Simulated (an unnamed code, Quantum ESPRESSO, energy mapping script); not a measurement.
**ScNiO2 in the infinite layer structure: energy mapping under PBEsol+U (9 eV), QE, GBRV**

How strongly do the moments of ScNiO2 in the infinite layer structure couple under PBEsol+U (9 eV), QE, GBRV? The plan is to run several orders and fit a Heisenberg model.

Calculated with Quantum ESPRESSO 7.5; PBEsol with U = 9 eV on Ni d, ortho-atomic projectors; plane waves, U on orthogonalised atomic orbitals unless named otherwise, collinear spin, no spin–orbit coupling.

### 1. Set-up

The structure is tetragonal, space group P4/mmm (No. 123). The conventional cell has a = 3.725 Å, b = 3.725 Å, c = 2.800 Å, α = 90.00°, β = 90.00°, γ = 90.00°. Nearest to Sc lie 8 O at 2.33 Å. Nearest to Ni lie 4 O at 1.86 Å. O has 2 Ni at 1.86 Å and 4 Sc at 2.33 Å nearest. infinite layer prototype, lattice guessed from radii. Farther neighbours and most contacts between anions are not listed.

This cell was built for the study (infinite layer prototype, lattice guessed from radii), not taken from an experiment; the compound need not form in this structure.

The cell was relaxed beforehand in the unnamed code under LDA with U = 5.7 eV on Ni d, ortho-atomic projectors, from parallel moments.

A Hubbard U penalises fractional filling of the shell. It raises the cost of virtual hops to the neighbours, so couplings that rest on such hops usually weaken. These runs use Quantum ESPRESSO.

### 2. Order 1: parallel, cell A of 8 atoms

Each cell gets its own parallel run on the same mesh, so that most of the mesh error cancels in the differences.

The potential files are GBRV's for PBEsol; pw.x takes the functional from them. The tables below number the atoms in the order of the source structure, while pw.in lists the atoms with a U first.

pw.in

```
&control
  calculation = 'scf'
  prefix = 'pw'
  outdir = './tmp/'
  pseudo_dir = './pseudo/'
  verbosity = 'low'
/
&system
  ibrav = 0
  nat = 8
  ntyp = 3
  ecutwfc = 45
  ecutrho = 360
  nbnd = 57
  occupations = 'smearing'
  smearing = 'fd'
  degauss = 0.00367493
  nspin = 2
  starting_magnetization(1) = 0.1111
/
&electrons
  conv_thr = 2.0e-08
  electron_maxstep = 120
  mixing_beta = 0.3
  mixing_mode = 'plain'
/
ATOMIC_SPECIES
  Ni 58.6934 Ni.upf
  Sc 44.9559 Sc.upf
  O 15.9990 O.upf
CELL_PARAMETERS angstrom
  3.72454134 0.00000000 0.00000000
  0.00000000 3.72454134 0.00000000
  0.00000000 0.00000000 5.59902407
ATOMIC_POSITIONS crystal
  Ni 0.00000000 0.00000000 0.00000000
  Ni 0.00000000 0.00000000 0.50000000
  Sc 0.50000000 0.50000000 0.25000000
  Sc 0.50000000 0.50000000 0.75000000
  O 0.50000000 0.00000000 0.00000000
  O 0.50000000 0.00000000 0.50000000
  O 0.00000000 0.50000000 0.00000000
  O 0.00000000 0.50000000 0.50000000
K_POINTS automatic
  8 8 6 0 0 0
HUBBARD {ortho-atomic}
U Ni-3d 9
```

On the command line:

```
> OMP_NUM_THREADS=1 mpirun -n 4 pw.x -nk 4 -in pw.in > pw.out
```

What it wrote:

```text
Program PWSCF v.7.5 starts
[...]
unit-cell volume          =     524.1487 (a.u.)^3
     number of atoms/cell      =            8
[...]
number of electrons       =        82.00
     number of Kohn-Sham states=           57
     kinetic-energy cutoff     =      45.0000  Ry
     charge density cutoff     =     360.0000  Ry
     scf convergence threshold =      2.0E-08
[...]
Exchange-correlation= SLA  PW   PSX  PSC
[...]
Hubbard projectors: ortho-atomic
     Hubbard parameters of DFT+U (Dudarev formulation) in eV:
[...]
atomic species   magnetization
[...]
16 Sym. Ops., with inversion, found
[...]
number of k points=    60  Fermi-Dirac smearing, width (Ry)=  0.0037
[...]
Number of occupied Hubbard levels =   16.0000
     Atomic wfc used for Hubbard projectors are orthogonalized
[...]
iteration #  1     ecut=    45.00 Ry     beta= 0.30
[...]
Number of occupied Hubbard levels =   10.7741
     total energy              =    -995.83816756 Ry
     estimated scf accuracy    <      24.82617895 Ry
     total magnetization       =     5.66 Bohr mag/cell
     absolute magnetization    =     7.18 Bohr mag/cell
     iteration #  2     ecut=    45.00 Ry     beta= 0.30
[...]
total energy              =   -1002.07184060 Ry
     estimated scf accuracy    <      16.25810109 Ry
     total magnetization       =     0.65 Bohr mag/cell
     absolute magnetization    =     0.80 Bohr mag/cell
     iteration #  3     ecut=    45.00 Ry     beta= 0.30
[...]
total energy              =   -1003.19912435 Ry
     estimated scf accuracy    <       2.27543181 Ry
     total magnetization       =     2.04 Bohr mag/cell
     absolute magnetization    =     2.73 Bohr mag/cell
     iteration #  4     ecut=    45.00 Ry     beta= 0.30
[...]
total energy              =   -1003.45436662 Ry
     estimated scf accuracy    <       1.11783799 Ry
     total magnetization       =     2.09 Bohr mag/cell
     absolute magnetization    =     2.82 Bohr mag/cell
     iteration #  5     ecut=    45.00 Ry     beta= 0.30
[...]
total energy              =   -1003.53701897 Ry
     estimated scf accuracy    <       0.16813407 Ry
     total magnetization       =     2.21 Bohr mag/cell
     absolute magnetization    =     2.94 Bohr mag/cell
     iteration #  6     ecut=    45.00 Ry     beta= 0.30
[...]
total energy              =   -1003.58737553 Ry
     estimated scf accuracy    <       0.58291133 Ry
     total magnetization       =     1.93 Bohr mag/cell
     absolute magnetization    =     2.48 Bohr mag/cell
     iteration #  7     ecut=    45.00 Ry     beta= 0.30
[...]
total energy              =   -1003.67090970 Ry
     estimated scf accuracy    <       0.09506000 Ry
     total magnetization       =     1.83 Bohr mag/cell
     absolute magnetization    =     2.57 Bohr mag/cell
     iteration #  8     ecut=    45.00 Ry     beta= 0.30
[...]
total energy              =   -1003.67467102 Ry
     estimated scf accuracy    <       0.02447311 Ry
     total magnetization       =     1.75 Bohr mag/cell
     absolute magnetization    =     2.44 Bohr mag/cell
     iteration #  9     ecut=    45.00 Ry     beta= 0.30
[...]
total energy              =   -1003.68027048 Ry
     estimated scf accuracy    <       0.01731356 Ry
     total magnetization       =     1.63 Bohr mag/cell
     absolute magnetization    =     2.30 Bohr mag/cell
     iteration # 10     ecut=    45.00 Ry     beta= 0.30
[...]
total energy              =   -1003.69199481 Ry
     estimated scf accuracy    <       0.02494826 Ry
     total magnetization       =     1.36 Bohr mag/cell
     absolute magnetization    =     2.01 Bohr mag/cell
[...]
total energy              =   -1003.69019628 Ry
[...]
iteration # 18     ecut=    45.00 Ry     beta= 0.30
[...]
total energy              =   -1003.69020041 Ry
     estimated scf accuracy    <       0.00000077 Ry
     total magnetization       =     1.41 Bohr mag/cell
     absolute magnetization    =     1.81 Bohr mag/cell
     iteration # 19     ecut=    45.00 Ry     beta= 0.30
[...]
total energy              =   -1003.69020058 Ry
     estimated scf accuracy    <       0.00000016 Ry
     total magnetization       =     1.41 Bohr mag/cell
     absolute magnetization    =     1.81 Bohr mag/cell
     iteration # 20     ecut=    45.00 Ry     beta= 0.30
[...]
total energy              =   -1003.69020068 Ry
     estimated scf accuracy    <       0.00000008 Ry
     total magnetization       =     1.41 Bohr mag/cell
     absolute magnetization    =     1.81 Bohr mag/cell
     iteration # 21     ecut=    45.00 Ry     beta= 0.30
[...]
total energy              =   -1003.69020073 Ry
     estimated scf accuracy    <       0.00000002 Ry
     total magnetization       =     1.41 Bohr mag/cell
     absolute magnetization    =     1.81 Bohr mag/cell
     iteration # 22     ecut=    45.00 Ry     beta= 0.30
[...]
Magnetic moment per site  (integrated on atomic sphere of radius R)
     atom   1 (R=0.206)  charge= 15.3069  magn=  0.7473
     atom   2 (R=0.206)  charge= 15.3069  magn=  0.7473
     atom   3 (R=0.258)  charge=  8.3860  magn= -0.0008
     atom   4 (R=0.258)  charge=  8.3860  magn= -0.0008
     atom   5 (R=0.206)  charge=  5.1824  magn= -0.0326
     atom   6 (R=0.206)  charge=  5.1824  magn= -0.0326
     atom   7 (R=0.206)  charge=  5.1824  magn= -0.0326
     atom   8 (R=0.206)  charge=  5.1824  magn= -0.0326
     End of self-consistent calculation
     =================== HUBBARD OCCUPATIONS ===================
     ------------------------ ATOM    1 ------------------------
     Tr[ns(  1)] (up, down, total) =   4.70939  3.92978  8.63918
     Atomic magnetic moment for atom   1 =   0.77961
     SPIN  1
     eigenvalues:
       0.860  0.920  0.974  0.974  0.981
     eigenvectors (columns):
      -0.000  1.000  0.000 -0.000  0.000
      -0.000  0.000 -0.244  0.970  0.000
      -0.000  0.000 -0.970 -0.244  0.000
       1.000  0.000 -0.000  0.000 -0.000
       0.000 -0.000  0.000  0.000  1.000
     occupation matrix ns (before diag.):
       0.920 -0.000 -0.000  0.000  0.000
      -0.000  0.974 -0.000  0.000  0.000
      -0.000 -0.000  0.974  0.000  0.000
       0.000  0.000  0.000  0.860 -0.000
[...]
SPIN  2
     eigenvalues:
[...]
eigenvectors (columns):
[...]
occupation matrix ns (before diag.):
[...]
------------------------ ATOM    2 ------------------------
     Tr[ns(  2)] (up, down, total) =   4.70939  3.92980  8.63918
     Atomic magnetic moment for atom   2 =   0.77959
     SPIN  1
     eigenvalues:
[...]
eigenvectors (columns):
[...]
occupation matrix ns (before diag.):
[...]
SPIN  2
     eigenvalues:
[...]
eigenvectors (columns):
[...]
occupation matrix ns (before diag.):
       0.895 -0.000 -0.000  0.000  0.000
      -0.000  0.968 -0.000  0.000  0.000
      -0.000 -0.000  0.968  0.000  0.000
       0.000  0.000  0.000  0.124 -0.000
       0.000  0.000  0.000 -0.000  0.976
     Number of occupied Hubbard levels =   17.2784
     Number of k-points >= 100: set verbosity='high' to print the bands.
     the Fermi energy is    14.9932 ev
!    total energy              =   -1003.69020077 Ry
     estimated scf accuracy    <          9.0E-09 Ry
     smearing contrib. (-TS)   =      -0.00112235 Ry
     internal energy E=F+TS    =   -1003.68907842 Ry
     The total energy is F=E-TS. E is the sum of the following terms:
     one-electron contribution =    -542.74076103 Ry
     hartree contribution      =     322.61325239 Ry
     xc contribution           =    -126.62139330 Ry
     ewald contribution        =    -657.30515004 Ry
     Hubbard energy            =       0.36497356 Ry
     total magnetization       =     1.41 Bohr mag/cell
     absolute magnetization    =     1.81 Bohr mag/cell
     convergence has been achieved in  22 iterations
=------------------------------------------------------------------------------=
   JOB DONE.
=------------------------------------------------------------------------------=
```

Run time: 2.5 min. Hardware: 4 MPI ranks of Arm Neoverse V2, shared host; peak memory 0.94 GiB; 10 min of CPU time.

Spin moment in the sphere by atom:

```tsv
atom	spin moment in the sphere (μB)
Sc1	-0.001
Sc2	-0.001
Ni3	0.747
Ni4	0.747
O5	-0.033
O6	-0.033
O7	-0.033
O8	-0.033
```

The run ends ferromagnetic.

### 3. Compensated +− start in cell A (8 atoms)

This order reverses 2 of the 2 neighbours at 2.80 Å and 0 of the 4 neighbours at 3.73 Å, counted for an average magnetic atom.

Changes to pw.in since step 2:

```diff
@@ -10,6 +10,6 @@
   nat = 8
-  ntyp = 3
+  ntyp = 4
   ecutwfc = 45
   ecutrho = 360
-  nbnd = 57
+  nbnd = 55
   occupations = 'smearing'
@@ -19,2 +19,3 @@
   starting_magnetization(1) = 0.1111
+  starting_magnetization(2) = -0.1111
 /
@@ -27,3 +28,4 @@
 ATOMIC_SPECIES
-  Ni 58.6934 Ni.upf
+  Ni1 58.6934 Ni.upf
+  Ni2 58.6934 Ni.upf
   Sc 44.9559 Sc.upf
@@ -35,4 +37,4 @@
 ATOMIC_POSITIONS crystal
-  Ni 0.00000000 0.00000000 0.00000000
-  Ni 0.00000000 0.00000000 0.50000000
+  Ni1 0.00000000 0.00000000 0.00000000
+  Ni2 0.00000000 0.00000000 0.50000000
   Sc 0.50000000 0.50000000 0.25000000
@@ -46,2 +48,3 @@
 HUBBARD {ortho-atomic}
-U Ni-3d 9
+U Ni1-3d 9
+U Ni2-3d 9
```

What it wrote:

```text
[banner, memory and clock lines left out]
Program PWSCF v.7.5 starts
[...]
unit-cell volume          =     524.1487 (a.u.)^3
     number of atoms/cell      =            8
[...]
number of electrons       =        82.00
     number of Kohn-Sham states=           55
     kinetic-energy cutoff     =      45.0000  Ry
     charge density cutoff     =     360.0000  Ry
     scf convergence threshold =      2.0E-08
[...]
Exchange-correlation= SLA  PW   PSX  PSC
[...]
Hubbard projectors: ortho-atomic
     Hubbard parameters of DFT+U (Dudarev formulation) in eV:
[...]
atomic species   magnetization
[...]
16 Sym. Ops., with inversion, found
[...]
number of k points=    60  Fermi-Dirac smearing, width (Ry)=  0.0037
[...]
Number of occupied Hubbard levels =   16.0000
     Atomic wfc used for Hubbard projectors are orthogonalized
[...]
iteration #  1     ecut=    45.00 Ry     beta= 0.30
[...]
Number of occupied Hubbard levels =   10.7090
     total energy              =    -995.64246047 Ry
     estimated scf accuracy    <      25.13081100 Ry
     total magnetization       =    -0.00 Bohr mag/cell
     absolute magnetization    =     6.66 Bohr mag/cell
     iteration #  2     ecut=    45.00 Ry     beta= 0.30
[...]
total energy              =   -1002.08833401 Ry
     estimated scf accuracy    <      16.64537920 Ry
     total magnetization       =    -0.00 Bohr mag/cell
     absolute magnetization    =     0.67 Bohr mag/cell
     iteration #  3     ecut=    45.00 Ry     beta= 0.30
[...]
total energy              =   -1003.22098025 Ry
     estimated scf accuracy    <       2.34515427 Ry
     total magnetization       =    -0.00 Bohr mag/cell
     absolute magnetization    =     2.63 Bohr mag/cell
[...]
total energy              =   -1003.69024841 Ry
[...]
iteration # 17     ecut=    45.00 Ry     beta= 0.30
[...]
total energy              =   -1003.69024848 Ry
     estimated scf accuracy    <       0.00000009 Ry
     total magnetization       =    -0.00 Bohr mag/cell
     absolute magnetization    =     1.78 Bohr mag/cell
     iteration # 18     ecut=    45.00 Ry     beta= 0.30
[...]
Magnetic moment per site  (integrated on atomic sphere of radius R)
     atom   1 (R=0.206)  charge= 15.3060  magn=  0.7428
     atom   2 (R=0.206)  charge= 15.3060  magn= -0.7428
     atom   3 (R=0.258)  charge=  8.3876  magn=  0.0000
[...]
atom   7 (R=0.206)  charge=  5.1823  magn= -0.0325
     atom   8 (R=0.206)  charge=  5.1823  magn=  0.0325
     End of self-consistent calculation
     =================== HUBBARD OCCUPATIONS ===================
     ------------------------ ATOM    1 ------------------------
     Tr[ns(  1)] (up, down, total) =   4.70613  3.93172  8.63785
     Atomic magnetic moment for atom   1 =   0.77441
     SPIN  1
     eigenvalues:
       0.856  0.920  0.975  0.975  0.981
     eigenvectors (columns):
      -0.000 -1.000  0.000 -0.000  0.000
      -0.000 -0.000 -0.281  0.960  0.000
[...]
occupation matrix ns (before diag.):
[...]
SPIN  2
     eigenvalues:
[...]
eigenvectors (columns):
[...]
occupation matrix ns (before diag.):
[...]
------------------------ ATOM    2 ------------------------
     Tr[ns(  2)] (up, down, total) =   3.93173  4.70612  8.63785
     Atomic magnetic moment for atom   2 =  -0.77439
     SPIN  1
     eigenvalues:
[...]
eigenvectors (columns):
[...]
occupation matrix ns (before diag.):
[...]
SPIN  2
     eigenvalues:
[...]
eigenvectors (columns):
[...]
occupation matrix ns (before diag.):
[...]
0.000  0.000  0.000  0.856 -0.000
       0.000  0.000  0.000 -0.000  0.981
     Number of occupied Hubbard levels =   17.2757
     Number of k-points >= 100: set verbosity='high' to print the bands.
     the Fermi energy is    15.0204 ev
!    total energy              =   -1003.69024850 Ry
     estimated scf accuracy    <          9.0E-09 Ry
     smearing contrib. (-TS)   =      -0.00117298 Ry
     internal energy E=F+TS    =   -1003.68907552 Ry
     The total energy is F=E-TS. E is the sum of the following terms:
     one-electron contribution =    -542.70889439 Ry
     hartree contribution      =     322.57856023 Ry
     xc contribution           =    -126.61950045 Ry
     ewald contribution        =    -657.30515004 Ry
     Hubbard energy            =       0.36590913 Ry
     total magnetization       =     0.00 Bohr mag/cell
     absolute magnetization    =     1.78 Bohr mag/cell
     convergence has been achieved in  18 iterations
```

Wall time 2.1 min (4 MPI ranks); peak memory 0.95 GiB; 8.4 min of CPU time.

Spin moment in the sphere by atom:

```tsv
atom	spin moment in the sphere (μB)
Sc1	0.000
Sc2	0.000
Ni3	0.743
Ni4	-0.743
O5	-0.033
O6	0.033
O7	-0.033
O8	0.033
```

The run ends antiferromagnetic, 0.15 meV a magnetic atom below the parallel order of its cell (energies taken at zero occupation width, not the printed F).

### 4. Parallel start in cell B (8 atoms)

A new cell needs its own zero of energy.

This run holds the same structure in another cell (a 3.725 → 2.800 Å, c 5.599 → 7.449 Å).

pw.in

```
&control
  calculation = 'scf'
  prefix = 'pw'
  outdir = './tmp/'
  pseudo_dir = './pseudo/'
  verbosity = 'low'
/
&system
  ibrav = 0
  nat = 8
  ntyp = 3
  ecutwfc = 45
  ecutrho = 360
  nbnd = 57
  occupations = 'smearing'
  smearing = 'fd'
  degauss = 0.00367493
  nspin = 2
  starting_magnetization(1) = 0.1111
/
&electrons
  conv_thr = 2.0e-08
  electron_maxstep = 120
  mixing_beta = 0.3
  mixing_mode = 'plain'
/
ATOMIC_SPECIES
  Ni 58.6934 Ni.upf
  Sc 44.9559 Sc.upf
  O 15.9990 O.upf
CELL_PARAMETERS angstrom
  0.00000000 0.00000000 2.79951203
  3.72454134 0.00000000 0.00000000
  0.00000000 7.44908269 0.00000000
ATOMIC_POSITIONS crystal
  Ni 0.00000000 0.00000000 0.00000000
  Ni 0.00000000 0.00000000 0.50000000
  Sc 0.50000000 0.50000000 0.25000000
  Sc 0.50000000 0.50000000 0.75000000
  O 0.00000000 0.50000000 0.00000000
  O 0.00000000 0.50000000 0.50000000
  O 0.00000000 0.00000000 0.25000000
  O 0.00000000 0.00000000 0.75000000
K_POINTS automatic
  11 8 4 0 0 0
HUBBARD {ortho-atomic}
U Ni-3d 9
```

What it wrote:

```text
[banner, memory and clock lines left out]
Program PWSCF v.7.5 starts
[...]
unit-cell volume          =     524.1487 (a.u.)^3
     number of atoms/cell      =            8
[...]
number of electrons       =        82.00
     number of Kohn-Sham states=           57
     kinetic-energy cutoff     =      45.0000  Ry
     charge density cutoff     =     360.0000  Ry
[...]
The total energy is F=E-TS. E is the sum of the following terms:
     one-electron contribution =    -542.74119844 Ry
     hartree contribution      =     322.61259635 Ry
     xc contribution           =    -126.62052331 Ry
     ewald contribution        =    -657.30515028 Ry
     Hubbard energy            =       0.36487266 Ry
     total magnetization       =     1.40 Bohr mag/cell
     absolute magnetization    =     1.81 Bohr mag/cell
     convergence has been achieved in  29 iterations
[key lines of the parts left out:]
!    total energy              =   -1003.69041365 Ry
the Fermi energy is    14.9927 ev
```

Wall time 5.2 min (4 MPI ranks); peak memory 1.1 GiB; 21 min of CPU time.

The run ends ferromagnetic. For each magnetic atom its energy differs from the parallel run of the first cell by -1.83 meV, an error that one common reference would have brought in.

### 5. Compensated +− start in cell B (8 atoms)

Reversing part of the moments probes the couplings between the two sets.

Changes to pw.in since step 4:

```diff
@@ -10,6 +10,6 @@
   nat = 8
-  ntyp = 3
+  ntyp = 4
   ecutwfc = 45
   ecutrho = 360
-  nbnd = 57
+  nbnd = 55
   occupations = 'smearing'
@@ -19,2 +19,3 @@
   starting_magnetization(1) = 0.1111
+  starting_magnetization(2) = -0.1111
 /
@@ -27,3 +28,4 @@
 ATOMIC_SPECIES
-  Ni 58.6934 Ni.upf
+  Ni1 58.6934 Ni.upf
+  Ni2 58.6934 Ni.upf
   Sc 44.9559 Sc.upf
@@ -35,4 +37,4 @@
 ATOMIC_POSITIONS crystal
-  Ni 0.00000000 0.00000000 0.00000000
-  Ni 0.00000000 0.00000000 0.50000000
+  Ni1 0.00000000 0.00000000 0.00000000
+  Ni2 0.00000000 0.00000000 0.50000000
   Sc 0.50000000 0.50000000 0.25000000
@@ -46,2 +48,3 @@
 HUBBARD {ortho-atomic}
-U Ni-3d 9
+U Ni1-3d 9
+U Ni2-3d 9
```

What it wrote:

```text
Program PWSCF v.7.5 starts
[...]
unit-cell volume          =     524.1487 (a.u.)^3
     number of atoms/cell      =            8
[...]
number of electrons       =        82.00
     number of Kohn-Sham states=           55
     kinetic-energy cutoff     =      45.0000  Ry
     charge density cutoff     =     360.0000  Ry
     scf convergence threshold =      2.0E-08
[...]
Exchange-correlation= SLA  PW   PSX  PSC
[...]
total energy              =   -1003.65915880 Ry
     estimated scf accuracy    <       0.00027717 Ry
     total magnetization       =    -0.04 Bohr mag/cell
     absolute magnetization    =     2.58 Bohr mag/cell
     iteration # 99     ecut=    45.00 Ry     beta= 0.30
[...]
total energy              =   -1003.64863847 Ry
     estimated scf accuracy    <       0.00129388 Ry
     total magnetization       =     0.15 Bohr mag/cell
     absolute magnetization    =     2.49 Bohr mag/cell
     iteration #100     ecut=    45.00 Ry     beta= 0.30
```

Wall time 18 min (4 MPI ranks); peak memory 1.1 GiB.

The run was stopped unfinished when the time set aside for it ran out, so what it printed is not taken as a result.

[end of part 1 of 2]

[Logs and program files are shortened in this print: banners, set-up blocks, solver, clock and traceback lines can be left out without a mark of their own.]

[Logs are printed without paths, hosts, clocks, repeated set-up lines and the standing remarks that a program may print on its own settings, such as how far it seeks lower states.]

[Hosts, paths, dates, database ids (printed as entryN), source tags and the programs' standing remarks are cut or masked in the printed files.]

[Where a cell is said to come from a database of computed structures, the database is the Materials Project.]
